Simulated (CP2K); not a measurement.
# Core excitations of 2-methylthiazole

Where do the core excitations of 2-methylthiazole lie (C K edge), and which settings decide that?

Calculated with CP2K 2026.2; linear-response TDDFT with core-valence separation, all-electron GAPW.

**1. Set-up**

Bond lengths: C1–C2 1.488 Å, C2–N3 1.316 Å, N3–C4 1.381 Å, C4–C5 1.377 Å, C2–S6 1.721 Å, C5–S6 1.713 Å, C1–H7 1.095 Å, C1–H8 1.095 Å, C1–H9 1.095 Å, C4–H10 1.083 Å, C5–H11 1.080 Å. Angles: C1–C2–N3 124.5°, C1–C2–S6 120.0°, N3–C2–S6 115.5°, C2–C1–H7 110.4°, C2–C1–H8 110.8°, C2–C1–H9 110.8°, H7–C1–H8 107.9°, H7–C1–H9 107.9°, H8–C1–H9 108.8°, C2–N3–C4 109.7°, N3–C4–C5 115.6°, N3–C4–H10 119.2°, C5–C4–H10 125.2°, C4–C5–S6 109.7°.

**2. Geometry**

The start structure is a rough guess, built from the bonding pattern.

run.inp

```
&GLOBAL
  PROJECT mol
  RUN_TYPE GEO_OPT
  PRINT_LEVEL LOW
  PREFERRED_DIAG_LIBRARY SCALAPACK
&END GLOBAL
&MOTION
  &GEO_OPT
    OPTIMIZER BFGS
    MAX_ITER 60
    MAX_FORCE 6.0E-4
    MAX_DR 6.0E-3
    RMS_DR 3.0E-3
  &END GEO_OPT
&END MOTION
&FORCE_EVAL
  &DFT
    BASIS_SET_FILE_NAME BASIS_MOLOPT_UZH
    POTENTIAL_FILE_NAME POTENTIAL_UZH
    CHARGE 0
    &MGRID
      CUTOFF 320
      REL_CUTOFF 40
    &END MGRID
    &SCF
      EPS_SCF 1.0E-6
      MAX_SCF 60
    &END SCF
    &XC
      &XC_FUNCTIONAL PBE
      &END XC_FUNCTIONAL
    &END XC
  &END DFT
  &SUBSYS
    &CELL
      ABC 13 13 13
      PERIODIC XYZ
    &END CELL
    &TOPOLOGY
      &CENTER_COORDINATES
      &END CENTER_COORDINATES
    &END TOPOLOGY
    &COORD
      C     1.941300    0.007500    0.130200
      C     0.457100    0.008300    0.027200
      N    -0.321700   -0.952900    0.477000
      C    -1.641700   -0.638900    0.221300
      C    -1.854500    0.560500   -0.421800
      S    -0.352700    1.329400   -0.720800
      H     2.289300   -0.901900    0.630700
      H     2.291800    0.866600    0.711000
      H     2.400500    0.042100   -0.862800
      H    -2.418300   -1.328400    0.528800
      H    -2.791100    1.007700   -0.720800
    &END COORD
    &KIND C
      BASIS_SET TZV2P-MOLOPT-PBE-GTH-q4
      POTENTIAL GTH-PBE-q4
    &END KIND
    &KIND N
      BASIS_SET TZV2P-MOLOPT-PBE-GTH-q5
      POTENTIAL GTH-PBE-q5
    &END KIND
    &KIND S
      BASIS_SET TZV2P-MOLOPT-PBE-GTH-q6
      POTENTIAL GTH-PBE-q6
    &END KIND
    &KIND H
      BASIS_SET TZV2P-MOLOPT-PBE-GTH-q1
      POTENTIAL GTH-PBE-q1
    &END KIND
  &END SUBSYS
&END FORCE_EVAL
```

On the command line:

```bash
> OMP_NUM_THREADS=2 cp2k.psmp -i run.inp -o run.out
```

Numbers of over 12 decimals in the logs are rounded to 6 here.

Log:

```text
 [... set-up and first SCF ...]
    17 DIIS/Diag.  0.44E-06    1.3     0.00000064       -45.8679687030 -1.22E-12
  *** SCF run converged in    17 steps ***
  Electronic density on regular grids:        -32.0000000000       -0.0000000000
  Core density on regular grids:               31.9999999975       -0.0000000025
  Total charge density on r-space grids:       -0.0000000026
  Total charge density g-space grids:          -0.0000000026
  Overlap energy of the core charge distribution:               2.21318e-06
[...]
Total charge density on r-space grids:       -0.0000000023
  Total charge density g-space grids:          -0.0000000023
  Overlap energy of the core charge distribution:               2.08655e-06
  Self energy of the core charge distribution:               -109.378829
  Core Hamiltonian energy:                                     31.770040
  Hartree energy:                                              45.236751
  Exchange-correlation energy:                                -13.497016
  Total energy:                                               -45.869053
 ENERGY| Total FORCE_EVAL ( QS ) energy [hartree]            -45.869053
```

Run time: 4.5 min. Hardware: 2 threads of Arm Neoverse V2, shared host; peak memory 1.2 GiB.

The optimisation converged. Bond lengths (Å): C1–C2 1.496, C2–N3 1.314, C2–S6 1.750, N3–C4 1.377, C4–C5 1.372, C5–S6 1.718, C–H 1.085 to 1.099.

**3. C K edge, PBEh(45%), aug-cc-pVDZ**

One atom of each bonding pattern is excited: C1 (bonded to C and 3 H), C2 (bonded to C, N and S), C4 (bonded to C, N and H) and C5 (bonded to C, S and H).

run.inp

```
&GLOBAL
  PROJECT mol
  RUN_TYPE ENERGY
  PRINT_LEVEL LOW
  PREFERRED_DIAG_LIBRARY SCALAPACK
&END GLOBAL
&FORCE_EVAL
  &DFT
    BASIS_SET_FILE_NAME EMSL_BASIS_SETS
    POTENTIAL_FILE_NAME POTENTIAL
    AUTO_BASIS RI_XAS MEDIUM
    CHARGE 0
    &MGRID
      CUTOFF 300
      REL_CUTOFF 50
      NGRIDS 5
    &END MGRID
    &QS
      METHOD GAPW
    &END QS
    &POISSON
      PERIODIC NONE
      PSOLVER WAVELET
    &END POISSON
    &SCF
      SCF_GUESS ATOMIC
      EPS_SCF 1.0E-07
      MAX_SCF 60
    &END SCF
    &XC
      &XC_FUNCTIONAL
        &HYB_GGA_XC_PBEH
          _BETA 0.45
        &END HYB_GGA_XC_PBEH
      &END XC_FUNCTIONAL
      &HF
        FRACTION 0.45
        &MEMORY
          MAX_MEMORY 4800
        &END MEMORY
      &END HF
    &END XC
    &XAS_TDP
      &DONOR_STATES
        DEFINE_EXCITED BY_INDEX
        ATOM_LIST 1 2 4 5
        STATE_TYPES 1s 1s 1s 1s
        N_SEARCH 10
        LOCALIZE
      &END DONOR_STATES
      TAMM_DANCOFF T
      N_EXCITED 30
      GRID C 150 200
      &KERNEL
        RI_REGION 3
        &XC_FUNCTIONAL
          &HYB_GGA_XC_PBEH
            _BETA 0.45
          &END HYB_GGA_XC_PBEH
        &END XC_FUNCTIONAL
        &EXACT_EXCHANGE
          FRACTION 0.45
        &END EXACT_EXCHANGE
      &END KERNEL
    &END XAS_TDP
    &LOCALIZE
    &END LOCALIZE
  &END DFT
  &SUBSYS
    &CELL
      ABC 14 14 14
      PERIODIC NONE
    &END CELL
    &TOPOLOGY
      &CENTER_COORDINATES
      &END CENTER_COORDINATES
    &END TOPOLOGY
    &COORD
      C     1.961940    0.013594    0.125668
      C     0.469396    0.025440    0.021007
      N    -0.314377   -0.921380    0.484379
      C    -1.638537   -0.635797    0.236723
      C    -1.883085    0.541303   -0.424291
      S    -0.395250    1.334848   -0.753481
      H     2.267997   -0.909669    0.630628
      H     2.335094    0.871102    0.703053
      H     2.436590    0.048029   -0.864857
      H    -2.404783   -1.334295    0.566225
      H    -2.834987    0.966825   -0.725056
    &END COORD
    &KIND C
      BASIS_SET aug-cc-pVDZ
      POTENTIAL ALL
    &END KIND
    &KIND N
      BASIS_SET aug-cc-pVDZ
      POTENTIAL ALL
    &END KIND
    &KIND S
      BASIS_SET aug-cc-pVDZ
      POTENTIAL ALL
    &END KIND
    &KIND H
      BASIS_SET aug-cc-pVDZ
      POTENTIAL ALL
    &END KIND
  &END SUBSYS
&END FORCE_EVAL
```

Log:

```text
[banner, memory and clock lines left out]
 [... set-up lines ...]
 [... banner ...]
 TOTAL NUMBERS AND MAXIMUM NUMBERS
  Total number of            - Atomic kinds:                                   4
                             - Atoms:                                         11
                             - Shell sets:                                    73
                             - Shells:                                        81
                             - Primitive Cartesian functions:                144
                             - Cartesian basis functions:                    199
                             - Spherical basis functions:                    187
  Maximum angular momentum of the orbital basis functions:                     2
 SCF PARAMETERS         Density guess:                                    ATOMIC
                        max_scf:                                              60
                        max_scf_history:                                       0
                        max_diis:                                              4
                        eps_scf:                                        1.00E-07
                        eps_scf_history:                                0.00E+00
                        eps_diis:                                       1.00E-01
                        eps_eigval:                                     1.00E-05
                        level_shift [a.u.]:                             0.000000
                        Mixing method:                           DIRECT_P_MIXING
                        No outer SCF
 Extrapolation method: initial_guess
 Number of electrons:                                                         52
 Number of occupied orbitals:                                                 26
 Number of molecular orbitals:                                                26
 Number of orbital functions:                                                187
 Number of independent orbital functions:                                    187
 SCF WAVEFUNCTION OPTIMIZATION
  Step     Update method      Time    Convergence         Total energy    Change
     1 P_Mix/Diag. 0.40E+00   15.8     0.86530630      -609.8527107161 -6.10E+02
     2 P_Mix/Diag. 0.40E+00    3.5     0.50164083      -608.9213841396  9.31E-01
     3 P_Mix/Diag. 0.40E+00    3.4     0.30187179      -608.4972456276  4.24E-01
     4 P_Mix/Diag. 0.40E+00    3.3     0.17806394      -608.2930380077  2.04E-01
     5 P_Mix/Diag. 0.40E+00    3.3     0.10365015      -608.1891446568  1.04E-01
     6 P_Mix/Diag. 0.40E+00    3.3     0.05952129      -608.1337212425  5.54E-02
     7 DIIS/Diag.  0.25E-02    3.3     0.04188203      -608.1030431349  3.07E-02
     8 DIIS/Diag.  0.46E-03    3.3     0.00056991      -608.0609230912  4.21E-02
     9 DIIS/Diag.  0.57E-03    3.2     0.00094131      -608.0609216772  1.41E-06
    10 DIIS/Diag.  0.43E-03    3.3     0.00100508      -608.0609243568 -2.68E-06
    11 DIIS/Diag.  0.63E-04    3.4     0.00008026      -608.0609252934 -9.37E-07
    12 DIIS/Diag.  0.16E-04    3.3     0.00001266      -608.0609253074 -1.40E-08
    13 DIIS/Diag.  0.14E-04    3.3     0.00000514      -608.0609253080 -5.60E-10
    14 DIIS/Diag.  0.18E-05    3.3     0.00000294      -608.0609253082 -2.22E-10
    15 DIIS/Diag.  0.95E-06    3.3     0.00000070      -608.0609253082 -1.82E-11
    16 DIIS/Diag.  0.18E-06    3.3     0.00000015      -608.0609253082 -1.59E-12
    17 DIIS/Diag.  0.14E-06    3.2     0.00000015      -608.0609253082  2.27E-13
    18 DIIS/Diag.  0.38E-07    3.3     0.00000002      -608.0609253082 -1.14E-13
  *** SCF run converged in    18 steps ***
  Electronic density on regular grids:        -35.7410429775       16.2589570225
  Core density on regular grids:               52.0000000000       -0.0000000000
  Hard and soft densities (Lebedev):         -209.3412710520     -193.0823139800
  Total Rho_soft + Rho1_hard - Rho1_soft      -52.0000000495
  Total charge density (r-space):              -0.0000000495
  Total Rho_soft + Rho0_soft (g-space):         0.0000000621
  Overlap energy of the core charge distribution:               7.23586e-06
  Self energy of the core charge distribution:               -343.246425
  Core Hamiltonian energy:                                   -262.774220
  Hartree energy:                                             112.565141
  Exchange-correlation energy:                                 -9.889516
  Hartree-Fock Exchange energy:                               -24.349830
  GAPW| Exc from hard and soft atomic rho1:                   -21.570884
  GAPW| local Eh = 1 center integrals:                        -58.795198
  Total energy:                                              -608.060925
  !===========================================================================!
  !                              XAS TDP                                      !
  !    Starting TDDFPT driven X-rays absorption spectroscopy calculations     !
  !===========================================================================!
  # Create and initialize the XAS_TDP environment
 LOCALIZE| The spread relative to a set of orbitals is computed
 LOCALIZE| Orbitals to be localized: Those with index between          1 and       10
 LOCALIZE| Spread defined by the Berry phase operator
 LOCALIZE| Optimal unitary transformation generated by Jacobi algorithm
  XAS_TDP| Reference calculation: Restricted Closed-Shell Kohn-Sham
  XAS_TDP| Tamm-Dancoff Approximation (TDA): On
  XAS_TDP| Transition Dipole Representation: VELOCITY
  XAS_TDP| EPS_PGF_XAS: 1.0E-05 (= EPS_PGF_ORB)
  XAS_TDP| EPS_FILTER: 1.0E-10
  XAS_TDP| Radial Grid(s) Info: Kind,  na,  nr
                                   C, 150, 200
  XAS_TDP| RI Region's Radius:  3.00 Ang
  XAS_TDP| XC Kernel Functional(s) used for the kernel:
 [... set-up lines ...]
  XAS_TDP| Exact Exchange Kernel: Yes
  EXACT_EXCHANGE| Scale: 0.450
  EXACT_EXCHANGE| Potential : Coulomb
  EXACT_EXCHANGE| EPS_SCREENING: 1.0E-08
  XAS_TDP| Overlap matrix occupation:  1.00
  # Localizing core orbitals for better identification
    Spread Functional     sum_in -w_i ln(|z_in|^2)    sum_in w_i(1-|z_in|^2)
                          sum_in w_i(1-|z_in|^2)/n
    Initial Spread (Berry) :                 4.0868496334        4.0227860755
                                             0.4022786076
    Localization by iterative Jacobi rotation
    Localization  for spin   1 converged in   1787 iterations
    Spread Functional     sum_in -w_i ln(|z_in|^2)    sum_in w_i(1-|z_in|^2)
                          sum_in w_i(1-|z_in|^2)/n
    Total Spread (Berry) :                   1.2715264069        1.2696213705
                                             0.1269621371
  # Diagonalize localized MOs wrt the KS matrix in the subspace of each excited
    atom for better donor state identification.
  # Assign the relevant subset of the   10  lowest energy MOs to excited atoms
                    Associated    Associated        Distance to   MO spread (Ang^2)
  Spin  MO index    atom index     atom kind    MO center (Ang)   -w_i ln(|z_ij|^2)
     1         3             2             C          4.193E-05           2.755E-02
     1         4             5             C          3.694E-05           2.756E-02
     1         5             4             C          5.912E-05           2.757E-02
     1         6             1             C          1.755E-05           2.757E-02
  # Integrating the xc kernel on the atomic grids ...
      Excited atom, natoms in RI_REGION:
                 1                    7
                 2                    9
                 4                    7
                 5                    7
  # Computing the RI 3-center Coulomb integrals ...
  # Computing the RI 3-center Exchange integrals for batch    1(/   2) of 2 atoms of kind: C
  # Start of calculations for donor state of type 1s for atom   2 of kind C
    The following localized MO(s) have been associated with the donor state(s)
    based on the overlap with the components of a minimal STO basis:
                                             Spin   MO index     overlap(sum)
                                                1          3          0.99259
    The next best overlap for spin 1 is 0.00000 for MO with index    1
    Mulliken population analysis retricted to the associated MO(s) yields:
                                                  Spin  MO index     charge
                                                     1         3      0.992
    Calculations done:
    First singlet XAS excitation energy (eV):                282.328892
  # Start of calculations for donor state of type 1s for atom   4 of kind C
    The following localized MO(s) have been associated with the donor state(s)
    based on the overlap with the components of a minimal STO basis:
                                             Spin   MO index     overlap(sum)
                                                1          5          0.98980
    The next best overlap for spin 1 is 0.00000 for MO with index    1
    Mulliken population analysis retricted to the associated MO(s) yields:
                                                  Spin  MO index     charge
                                                     1         5      0.989
    Calculations done:
    First singlet XAS excitation energy (eV):                282.186413
  # Computing the RI 3-center Exchange integrals for batch    2(/   2) of 2 atoms of kind: C
  # Start of calculations for donor state of type 1s for atom   1 of kind C
    The following localized MO(s) have been associated with the donor state(s)
    based on the overlap with the components of a minimal STO basis:
                                             Spin   MO index     overlap(sum)
                                                1          6          0.99090
    The next best overlap for spin 1 is 0.00000 for MO with index    1
    Mulliken population analysis retricted to the associated MO(s) yields:
                                                  Spin  MO index     charge
                                                     1         6      0.991
    Calculations done:
    First singlet XAS excitation energy (eV):                283.291774
  # Start of calculations for donor state of type 1s for atom   5 of kind C
    The following localized MO(s) have been associated with the donor state(s)
    based on the overlap with the components of a minimal STO basis:
                                             Spin   MO index     overlap(sum)
                                                1          4          0.98681
    The next best overlap for spin 1 is 0.00000 for MO with index    1
    Mulliken population analysis retricted to the associated MO(s) yields:
                                                  Spin  MO index     charge
                                                     1         4      0.986
    Calculations done:
    First singlet XAS excitation energy (eV):                281.897399
  !===========================================================================!
  !     End of TDDFPT driven X-rays absorption spectroscopy calculations      !
  !===========================================================================!
 ENERGY| Total FORCE_EVAL ( QS ) energy [hartree]           -608.060925
```

It took 90 s on 2 threads; peak memory 2.2 GiB.

187 basis functions. The leading line of an atom is its first one with 35 % of the strongest within 2.5 eV of its lowest line over the strength cut. The first lines with a strength over 0.0015, states within 0.01 eV together:

| atom | energy (eV) | states | strength, one atom |
| --- | --- | --- | --- |
| C1 (bonded to C and 3 H) | 284.10 | 1 | 0.0064 |
|  | 284.87 | 1 | 0.0127 |
|  | 285.13 | 1 | 0.0215 |
|  | 285.24 | 1 | 0.0110 |
|  | 285.91 | 1 | 0.0016 |
|  | 286.43 | 1 | 0.0042 |
|  | 286.84 | 1 | 0.0086 |
| C2 (bonded to C, N and S) | 282.33 | 1 | 0.0587 |
|  | 285.12 | 1 | 0.0387 |
|  | 287.05 | 1 | 0.0023 |
|  | 287.49 | 1 | 0.0025 |
|  | 287.80 | 1 | 0.0045 |
|  | 288.66 | 1 | 0.0064 |
|  | 288.88 | 1 | 0.0072 |
| C4 (bonded to C, N and H) | 282.19 | 1 | 0.0496 |
|  | 284.39 | 1 | 0.0080 |
|  | 285.06 | 1 | 0.0113 |
|  | 285.34 | 1 | 0.0062 |
|  | 285.86 | 1 | 0.0016 |
|  | 286.56 | 1 | 0.0020 |
|  | 286.62 | 1 | 0.0030 |
| C5 (bonded to C, S and H) | 281.90 | 1 | 0.0480 |
|  | 284.11 | 1 | 0.0319 |
|  | 284.94 | 1 | 0.0132 |
|  | 286.03 | 1 | 0.0053 |
|  | 286.55 | 1 | 0.0017 |
|  | 286.70 | 1 | 0.0018 |
|  | 287.06 | 2 | 0.0033 |

On this uncorrected scale the thresholds (GW2X ionisation energy less its shift, from the run below) lie at C1 286.3, C2 288.0, C4 286.9 and C5 286.9 eV; lines above them are discretised continuum.

Broadened with Gaussians of full width 0.5 eV, alike atoms added (oscillator strength per eV; rows of zeros left out):

| E (eV) | sum | C1 | C2 | C4 |
| --- | --- | --- | --- | --- |
| 281.25 | 0.001 | 0.000 | 0.000 | 0.000 |
| 281.50 | 0.016 | 0.000 | 0.000 | 0.001 |
| 281.75 | 0.085 | 0.000 | 0.003 | 0.011 |
| 282.00 | 0.177 | 0.000 | 0.033 | 0.064 |
| 282.25 | 0.215 | 0.000 | 0.103 | 0.089 |
| 282.50 | 0.113 | 0.000 | 0.080 | 0.031 |
| 282.75 | 0.018 | 0.000 | 0.015 | 0.003 |
| 283.00 | 0.002 | 0.001 | 0.001 | 0.000 |
| 283.25 | 0.002 | 0.002 | 0.000 | 0.000 |
| 283.50 | 0.003 | 0.002 | 0.000 | 0.000 |
| 283.75 | 0.018 | 0.003 | 0.000 | 0.000 |
| 284.00 | 0.066 | 0.011 | 0.000 | 0.003 |
| 284.25 | 0.071 | 0.010 | 0.000 | 0.012 |
| 284.50 | 0.037 | 0.008 | 0.001 | 0.014 |
| 284.75 | 0.074 | 0.030 | 0.015 | 0.011 |
| 285.00 | 0.173 | 0.064 | 0.061 | 0.024 |
| 285.25 | 0.157 | 0.061 | 0.061 | 0.025 |
| 285.50 | 0.053 | 0.022 | 0.015 | 0.012 |
| 285.75 | 0.018 | 0.006 | 0.001 | 0.005 |
| 286.00 | 0.021 | 0.005 | 0.000 | 0.004 |
| 286.25 | 0.022 | 0.008 | 0.000 | 0.006 |
| 286.50 | 0.033 | 0.014 | 0.001 | 0.010 |
| 286.75 | 0.050 | 0.030 | 0.003 | 0.009 |
| 287.00 | 0.069 | 0.048 | 0.005 | 0.005 |
| 287.25 | 0.073 | 0.048 | 0.006 | 0.004 |
| 287.50 | 0.074 | 0.041 | 0.010 | 0.010 |
| 287.75 | 0.073 | 0.032 | 0.012 | 0.016 |
| 288.00 | 0.067 | 0.034 | 0.007 | 0.014 |
| 288.25 | 0.046 | 0.022 | 0.004 | 0.014 |
| 288.50 | 0.042 | 0.011 | 0.013 | 0.011 |
| 288.75 | 0.048 | 0.007 | 0.025 | 0.008 |
| 289.00 | 0.042 | 0.004 | 0.018 | 0.011 |
| 289.25 | 0.023 | 0.004 | 0.005 | 0.007 |
| 289.50 | 0.021 | 0.010 | 0.004 | 0.003 |
| 289.75 | 0.024 | 0.009 | 0.006 | 0.005 |
| 290.00 | 0.023 | 0.004 | 0.006 | 0.011 |
| 290.25 | 0.034 | 0.008 | 0.008 | 0.014 |

(Continued in part 2 of 3.)

[Banner, clock and machine lines of the logs are left out without a mark of their own.]

[Logs are printed without paths, hosts, clocks, repeated set-up lines and the standing remarks that a program may print on its own settings, such as how far it seeks lower states.]

[Hosts, paths, dates, database ids (printed as entryN), source tags and the programs' standing remarks are cut or masked in the printed files.]
